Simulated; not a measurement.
# 3-layer 1T-PbCl2 (AA) in a perpendicular field

What dipole does a perpendicular field induce in the 3-layer 1T-PbCl2 (AA), and does the gap follow? A positive field points along +c.

Program: an electronic-structure code. Level of theory: plane-wave DFT, PBE-D3(BJ), built-in PAW. Results are calculated unless marked as measured.

Report form: the programs' logs are mostly left out.

## Step 1: Set-up

The cell holds 9 atoms: 6 Cl and 3 Pb. Its edges and angles: a = 3.375 Å, b = 3.375 Å, c = 60.783 Å, α = 90.0°, β = 90.0°, γ = 120.0°. Regions: layer 1: 1T-PbCl2, 3 atoms (2 Cl and 1 Pb); layer 2: 1T-PbCl2, 3 atoms (2 Cl and 1 Pb); layer 3: 1T-PbCl2, 3 atoms (2 Cl and 1 Pb). Vacuum lies along c.

## Step 2: Relaxation

The starting cell is a guess, so the in-plane lattice and the atoms are relaxed first, with the slab cut off from its images along the normal.

input.yaml

```yaml
crystal:
  lattice:
    - [3.374642, 0.0, 0.0]
    - [-1.687321, 2.9225257007, 0.0]
    - [0.0, 0.0, 60.7829338633]
  atoms:
    - { symbol: Cl, position: [0.6666666667, 0.3333333333, 0.3775730874] }
    - { symbol: Pb, position: [0.0, 0.0, 0.4013816723] }
    - { symbol: Cl, position: [0.3333333333, 0.6666666667, 0.4251902573] }
    - { symbol: Cl, position: [0.6666666667, 0.3333333333, 0.4761914151] }
    - { symbol: Pb, position: [0.0, 0.0, 0.5] }
    - { symbol: Cl, position: [0.3333333333, 0.6666666667, 0.5238085849] }
    - { symbol: Cl, position: [0.6666666667, 0.3333333333, 0.5748097427] }
    - { symbol: Pb, position: [0.0, 0.0, 0.5986183277] }
    - { symbol: Cl, position: [0.3333333333, 0.6666666667, 0.6224269126] }
  periodic: [true, true, false]
kpoints:
  mp_grid: { grid: [12, 12, 1] }
hamiltonian:
  xc: pbe
  dispersion: d3bj
scf:
  occupations: { method: fermi_dirac, width: 0.05 }
  convergence: { dr2_threshold: 1.0e-09 }
relax:
  f_tol: 0.004
  max_steps: 90
  cell: {}
output:
  write_potential: true
  write_density: true
  volumetric_format: npy
```

Command:

```
$ dft run input.yaml --threads 4 --pin off --max-ram 6144MiB --backend cpu --events-out ev --progress --plain --runs-dir out
```

Wall time 2.1 min (4 threads of Intel Xeon Platinum 8488C (Sapphire Rapids), shared host); peak memory 2.2 GiB; 8.3 min of CPU time.

The steps of the relaxation:

```tsv
step	energy less that of the first step (eV)	largest force component (eV/Å)	volume (Å³)
1	0.0000	7.4112	599.47
2	-9.4182	3.5225	636.27
3	-13.3983	1.3618	697.74
4	-14.9368	0.4988	762.17
5	-15.6762	0.0867	829.47
6	-15.9293	0.0519	898.85
7	-15.9332	0.0283	907.82
8	-15.9336	0.0004	907.49
9*	-16.1471	0.0011	907.49
10	-16.2341	0.0115	943.82
11	-16.2709	0.0266	985.54
12	-16.2763	0.0162	991.73
13	-16.2783	0.0087	994.96
14	-16.2783	0.0022	994.45
15*	-16.2801	0.0022	994.45
```

Relaxation steps marked * repeat the geometry before them on a plane-wave basis chosen anew for their cell, so energy and pressure can jump there.

The run keeps the 12 symmetry operations that it works with, so distortions that break them were not tested.

```tsv
cell as run	before	after	change
a (Å)	3.375	4.346	+28.8 %
b (Å)	3.375	4.346	+28.8 %
```

The atoms that moved most (Å, along periodic axes as changes of fractional coordinates times the final cell, across vacuum about the mean position):

```tsv
atom	dx	dy	dz	length
Cl7	0.000	0.000	-0.330	0.330
Cl3	0.000	0.000	0.330	0.330
Pb2	0.000	0.000	0.282	0.282
Pb8	0.000	0.000	-0.282	0.282
Cl9	0.000	0.000	-0.224	0.224
Cl1	0.000	0.000	0.224	0.224
Cl4	0.000	0.000	-0.046	0.046
Cl6	0.000	0.000	0.046	0.046
```

Final coordinates:

```cif
data_structure
_symmetry_space_group_name_H-M 'P 1'
_symmetry_Int_Tables_number 1
_cell_length_a 4.3465
_cell_length_b 4.3465
_cell_length_c 60.7829
_cell_angle_alpha 90.000
_cell_angle_beta 90.000
_cell_angle_gamma 120.000
_cell_volume 994.46
loop_
_atom_site_label
_atom_site_type_symbol
_atom_site_fract_x
_atom_site_fract_y
_atom_site_fract_z
_atom_site_occupancy
Cl1 Cl 0.66667 0.33333 0.38126 1
Pb2 Pb 0.00000 0.00000 0.40603 1
Cl3 Cl 0.33333 0.66667 0.43062 1
Cl4 Cl 0.66667 0.33333 0.47543 1
Pb5 Pb 0.00000 0.00000 0.50000 1
Cl6 Cl 0.33333 0.66667 0.52457 1
Cl7 Cl 0.66667 0.33333 0.56938 1
Pb8 Pb 0.00000 0.00000 0.59397 1
Cl9 Cl 0.33333 0.66667 0.61874 1
```

Numbers from this step:

```yaml
gap_on_the_k_mesh: 2.846 eV
```

The lattice constant a goes from 3.375 to 4.346 Å.

## Step 3: Single point, field 0, start network

A sawtooth potential applies the field, turning back in the middle of the vacuum. With the dipole correction the typed value is the field outside the slab. The induced dipole is small, so the SCF threshold is tight.

The cell differs from the one that the last finished run ended in (c 60.783 → 32.434 Å).

input.yaml

```yaml
crystal:
  lattice:
    - [4.3464674657, 0.0, 0.0]
    - [-2.1732337329, 3.7641512421, 0.0]
    - [0.0, 0.0, 32.434182078]
  atoms:
    - { symbol: Cl, position: [0.6666666667, 0.3333333333, 0.2774850304] }
    - { symbol: Pb, position: [0.0, 0.0, 0.3238936712] }
    - { symbol: Cl, position: [0.3333333333, 0.6666666667, 0.3699860984] }
    - { symbol: Cl, position: [0.6666666667, 0.3333333333, 0.4539576582] }
    - { symbol: Pb, position: [0.0, 0.0, 0.5] }
    - { symbol: Cl, position: [0.3333333333, 0.6666666667, 0.5460423418] }
    - { symbol: Cl, position: [0.6666666667, 0.3333333333, 0.6300139016] }
    - { symbol: Pb, position: [0.0, 0.0, 0.6761063288] }
    - { symbol: Cl, position: [0.3333333333, 0.6666666667, 0.7225149696] }
kpoints:
  mp_grid: { grid: [18, 18, 1] }
  band_path:
    path: [[0, 0, 0], [0.5, 0, 0], [0.33333333, 0.33333333, 0], [0, 0, 0]]
    npoints: 16
hamiltonian:
  xc: pbe
  dispersion: d3bj
scf:
  occupations: { method: fermi_dirac, width: 0.02585 }
  convergence: { dr2_threshold: 1.0e-10 }
efield:
  axis: 3
  dipole_correction: true
  ramp_position: 0.97
  ramp_width: 0.06
  amplitude: 0
output:
  dos: { projected: true, e_range: [-6, 5] }
  bader: true
  write_potential: true
  write_density: true
  volumetric_format: npy
  elf: true
```

Wall time 39 s (4 threads); peak memory 1.8 GiB.

This step gave:

- dipole along the normal: -9.87e-7 e·Å
- gap along the path: 2.846 eV
- smallest direct gap along the path: 3.193 eV
- ionisation energy, upper face: 7.190 eV
- electron affinity, upper face: 4.344 eV
- gap, the smaller of path and mesh: 2.846 eV

Running mean over a fixed 2.7 Å (it still follows the layers) of the planar mean; the ramp of the sawtooth is left out. Electron's electrostatic potential energy less the Fermi level against z:

z (Å), electron's electrostatic potential energy less the Fermi level (eV) and a bar from the least value:
```
        4       5.75 ##############################
        5       5.75 ##############################
        6       5.73 ##############################
        7       5.34 #############################
        8       2.62 #####################
        9      -1.03 ##########
       10      -4.22 
       11      -4.25 
       12      -1.13 ##########
       13       1.66 ##################
       14       1.31 #################
       15      -2.28 ######
       16      -4.38 
       17      -3.80 ##
       18       0.04 #############
       19       1.78 ##################
       20       0.55 ###############
       21      -3.36 ###
       22      -4.35 
       23      -2.83 #####
       24       1.24 #################
       25       4.41 ##########################
       26       5.69 ##############################
       27       5.74 ##############################
       28       5.75 ##############################
       29       5.75 ##############################
```

The density of states has structure finer than the step of the table below, so its rows give means over 0.25 eV, whole bins alone (the curve runs from -6 to 3.02 eV). Peaks (eV: height): -3.350: 25.0, -2.880: 36.3, -2.800: 25.1, -2.720: 30.7, -2.470: 30.5, -1.750: 40.2, -1.670: 19.9.

Table of density of states by energy, zero at the Fermi level of the run, which the smearing sets inside the gap; means over each step:

```tsv
energy (eV)	density of states (states/eV a cell)
-5.00	0
-4.75	0.497
-4.50	5.08
-4.25	9.82
-4.00	12.0
-3.75	12.2
-3.50	13.5
-3.25	13.4
-3.00	14.1
-2.75	22.8
-2.50	15.8
-2.25	0.678
-2.00	4.42
-1.75	17.9
-1.50	1.77
-1.25	0
-1.00	0
-0.75	0
-0.50	0
-0.25	0
0.00	0
0.25	0
0.50	0
0.75	0
1.00	0
1.25	0
1.50	0.421
1.75	1.17
2.00	1.72
2.25	4.10
2.50	7.48
2.75	4.49
```

Projected DOS per atom over height of the atomic layer and energy from the Fermi level. Layers: Cl Pb Cl Cl Pb Cl Cl Pb Cl from below.

Values in states/eV, 22 rows by 9 columns, each cell a mean:
```
0.16 1.24 0.15 0.17 1.35 0.17 0.15 1.24 0.16
0.18 1.66 0.18 0.18 1.62 0.18 0.18 1.66 0.18
0.04 0.47 0.04 0.04 0.51 0.04 0.04 0.47 0.04
0.01 0.18 0.01 0.01 0.18 0.01 0.01 0.18 0.01
0.00 0.00 0.00 0.00 0.00 0.00 0.00 0.00 0.00
0.00 0.00 0.00 0.00 0.00 0.00 0.00 0.00 0.00
0.00 0.00 0.00 0.00 0.00 0.00 0.00 0.00 0.00
0.00 0.00 0.00 0.00 0.00 0.00 0.00 0.00 0.00
0.00 0.00 0.00 0.00 0.00 0.00 0.00 0.00 0.00
0.00 0.00 0.00 0.00 0.00 0.00 0.00 0.00 0.00
0.02 0.01 0.02 0.04 0.02 0.04 0.02 0.01 0.02
1.64 0.75 1.76 1.67 0.73 1.67 1.76 0.75 1.64
0.30 0.10 0.25 0.31 0.12 0.31 0.25 0.10 0.30
2.63 0.05 2.79 2.42 0.10 2.42 2.79 0.05 2.63
3.25 0.15 2.23 2.76 0.15 2.76 2.23 0.15 3.25
1.93 0.51 2.09 2.05 0.48 2.05 2.09 0.51 1.93
1.57 0.70 1.83 1.71 0.66 1.71 1.83 0.70 1.57
1.29 0.78 1.48 1.35 0.71 1.35 1.48 0.78 1.29
0.30 0.25 0.46 0.60 0.39 0.60 0.46 0.25 0.30
0.00 0.00 0.00 0.00 0.00 0.00 0.00 0.00 0.00
0.00 0.00 0.00 0.00 0.00 0.00 0.00 0.00 0.00
0.00 0.00 0.00 0.00 0.00 0.00 0.00 0.00 0.00
```
Columns: height of the atomic layer (Å) from 9 to 23.4 (not evenly spaced); rows upwards: energy from the Fermi level (eV) from -5.96 to 2.95.

The electronic bands at the labelled points (eV, zero at the Fermi level of the run, which the smearing sets inside the gap):

```tsv
point	band 39	band 40	band 41	band 42	band 43	band 44	band 45	band 46
Γ	-2.49	-2.39	-2.00	-1.79	1.40	1.51	1.63	3.19
halfway	-2.41	-1.97	-1.82	-1.69	2.13	2.26	2.40	3.11
M	-2.61	-1.89	-1.84	-1.79	2.38	2.40	2.43	3.90
halfway	-2.49	-1.76	-1.70	-1.63	2.78	2.82	2.88	3.77
K	-2.46	-1.75	-1.59	-1.44	3.40	3.40	3.54	3.54
halfway	-2.43	-1.80	-1.76	-1.72	2.50	2.62	2.76	2.83
Γ	-2.49	-2.39	-2.00	-1.79	1.40	1.51	1.63	3.19
```

ELF in the ca plane at fractional y = 0.000, with atoms of Pb within 0.2 Å of it. It is the smooth field of the valence electrons, not physical close to the nuclei.

Values, 6 rows by 16 columns, each cell a mean:
```
0.00 0.00 0.00 0.00 0.00 0.00 0.01 0.18 0.29 0.31 0.14 0.01 0.02 0.30 0.22 0.35
0.00 0.00 0.00 0.00 0.00 0.02 0.17 0.21 0.25 0.24 0.21 0.06 0.15 0.19 0.29 0.20
0.00 0.00 0.00 0.00 0.00 0.08 0.44 0.61 0.17 0.21 0.60 0.15 0.40 0.50 0.08 0.38
0.00 0.00 0.00 0.00 0.00 0.06 0.39 0.52 0.15 0.18 0.52 0.13 0.36 0.41 0.10 0.31
0.00 0.00 0.00 0.00 0.00 0.01 0.09 0.15 0.32 0.30 0.14 0.03 0.08 0.19 0.36 0.24
0.00 0.00 0.00 0.00 0.00 0.00 0.01 0.21 0.23 0.27 0.17 0.00 0.02 0.33 0.12 0.35
```
Columns run along c (16.0 Å, from fractional 0.05 to 0.55 of the cell), rows up along a (4.3 Å). Atoms in or near the plane, at fractional coordinates: Pb at (0.32, 0.00), Pb at (0.50, 0.00).

Electrostatic potential energy in the ca plane at fractional y = 0.000, with atoms of Pb within 0.2 Å of it. With pseudopotentials it is smooth inside the atoms' cores, unlike the true potential.

Values in eV, 6 rows by 16 columns, each cell a mean:
```
  5   5   5   5   5   5   4  -1 -32 -30   0   4   3 -11 -36 -20
  5   5   5   5   5   5   5   2  -7  -5   3   5   4   0  -9  -2
  5   5   5   5   5   5   5   3   3   3   3   5   4   3   2   3
  5   5   5   5   5   5   5   3   2   2   3   5   4   3   1   2
  5   5   5   5   5   5   5   2 -14 -12   2   5   4  -2 -19  -5
  5   5   5   5   5   5   4  -3 -33 -32  -1   4   3 -14 -34 -23
```
Columns run along c (16.0 Å, from fractional 0.05 to 0.55 of the cell; values clipped at the 3rd and 97th percentile), rows up along a (4.3 Å). Atoms in or near the plane, at fractional coordinates: Pb at (0.32, 0.00), Pb at (0.50, 0.00).

Valence density in the ca plane at fractional y = 0.000, with atoms of Pb within 0.2 Å of it. It is the smooth field of the valence electrons, not physical close to the nuclei.

Values in units of 1e0 e/Å³, 6 rows by 16 columns, each cell a mean:
```
0.0 0.0 0.0 0.0 0.0 0.0 0.0 0.1 2.9 2.4 0.1 0.0 0.0 0.5 4.1 1.0
0.0 0.0 0.0 0.0 0.0 0.0 0.0 0.1 0.3 0.3 0.1 0.0 0.0 0.1 0.4 0.2
0.0 0.0 0.0 0.0 0.0 0.0 0.1 0.2 0.1 0.1 0.2 0.1 0.1 0.1 0.1 0.1
0.0 0.0 0.0 0.0 0.0 0.0 0.0 0.1 0.1 0.1 0.1 0.0 0.1 0.1 0.1 0.1
0.0 0.0 0.0 0.0 0.0 0.0 0.0 0.1 0.6 0.5 0.1 0.0 0.0 0.2 0.8 0.3
0.0 0.0 0.0 0.0 0.0 0.0 0.0 0.2 4.1 3.3 0.1 0.0 0.0 0.6 5.7 1.4
```
Columns run along c (16.0 Å, from fractional 0.05 to 0.55 of the cell), rows up along a (4.3 Å). Atoms in or near the plane, at fractional coordinates: Pb at (0.32, 0.00), Pb at (0.50, 0.00).

The gap is 2.85 eV, with the valence edge 7.19 eV and the conduction edge 4.34 eV under the upper vacuum level. Spin-orbit coupling, left out in this run, matters for the bands of elements this heavy.

## Step 4: Atoms held, field 0.1 V/Å

input.yaml, as its differences from that of step 3:

```diff
@@ -29,8 +29,6 @@
   dipole_correction: true
-  ramp_position: 0.97
-  ramp_width: 0.06
-  amplitude: 0
+  ramp_position: 0.9605
+  ramp_width: 0.0789
+  amplitude: 0.1
 output:
-  dos: { projected: true, e_range: [-6, 5] }
-  bader: true
   write_potential: true
@@ -38,2 +36 @@
   volumetric_format: npy
-  elf: true
```

It took 32 s on 4 threads; peak memory 1.6 GiB.

The dipole is 0.107 e·Å, and the gap 2.659 eV.

## Step 5: Single point, field -0.1 V/Å

input.yaml, as its differences from that of step 4:

```diff
@@ -31,3 +31,3 @@
   ramp_width: 0.0789
-  amplitude: 0.1
+  amplitude: -0.1
 output:
```

Wall time 33 s (4 threads); peak memory 1.6 GiB; 2.1 min of CPU time.

The dipole is -0.107 e·Å, and the gap 2.659 eV.

## Step 6: Single point, field 0.2 V/Å

input.yaml, as its differences from that of step 5:

```diff
@@ -31,3 +31,3 @@
   ramp_width: 0.0789
-  amplitude: -0.1
+  amplitude: 0.2
 output:
```

Elapsed: 34 s, on 4 threads; peak memory 1.6 GiB.

The dipole is 0.214 e·Å, and the gap 2.337 eV.

## Step 7: Single point, field -0.2 V/Å

input.yaml, as its differences from that of step 6:

```diff
@@ -31,3 +31,3 @@
   ramp_width: 0.0789
-  amplitude: 0.2
+  amplitude: -0.2
 output:
```

The job ended after 31 s (4 threads; peak memory 1.6 GiB; 2.1 min of CPU time).

The dipole is -0.214 e·Å, and the gap 2.337 eV.

## Step 8: Single point, field 0.35 V/Å

input.yaml, as its differences from that of step 7:

```diff
@@ -29,6 +29,8 @@
   dipole_correction: true
-  ramp_position: 0.9605
-  ramp_width: 0.0789
-  amplitude: -0.2
+  ramp_position: 0.9425
+  ramp_width: 0.115
+  amplitude: 0.35
 output:
+  dos: { projected: true, e_range: [-6, 5] }
+  bader: true
   write_potential: true
@@ -36 +38,2 @@
   volumetric_format: npy
+  elf: true
```

It took 43 s on 4 threads; peak memory 1.7 GiB; 2.8 min of CPU time.

The dipole is 0.374 e·Å, and the gap 1.815 eV.

## Step 9: Response, atoms held

This step: plane-wave DFT, PBE-D3(BJ), built-in PAW; response to a field along the normal, atoms held.

The dipoles give the slope, and the difference of two potentials shows where the field is screened.

Numbers from this step:

```yaml
equivalent_conductor_thickness_p_eps_0ae: 11.82 Å
distance_between_the_outer_atoms: 14.43 Å
```

Table of dipole of the cell by applied field:

```tsv
applied field (V/Å)	dipole of the cell (e·Å)
-0.200	-0.214
-0.100	-0.107
0.000	-9.9e-7
0.100	0.107
0.200	0.214
0.350	0.374
```

(Continued in part 2 of 2.)

[Logs are printed without paths, hosts, clocks, repeated set-up lines and the standing remarks that a program may print on its own settings, such as how far it seeks lower states.]

[Hosts, paths, dates, database ids (printed as entryN), source tags and the programs' standing remarks are cut or masked in the printed files.]

[Maps of the electrostatic potential energy from the program leave out the sawtooth potential of an applied field or a dipole correction, so their vacuum need not be flat; planar profiles and work functions include it.]
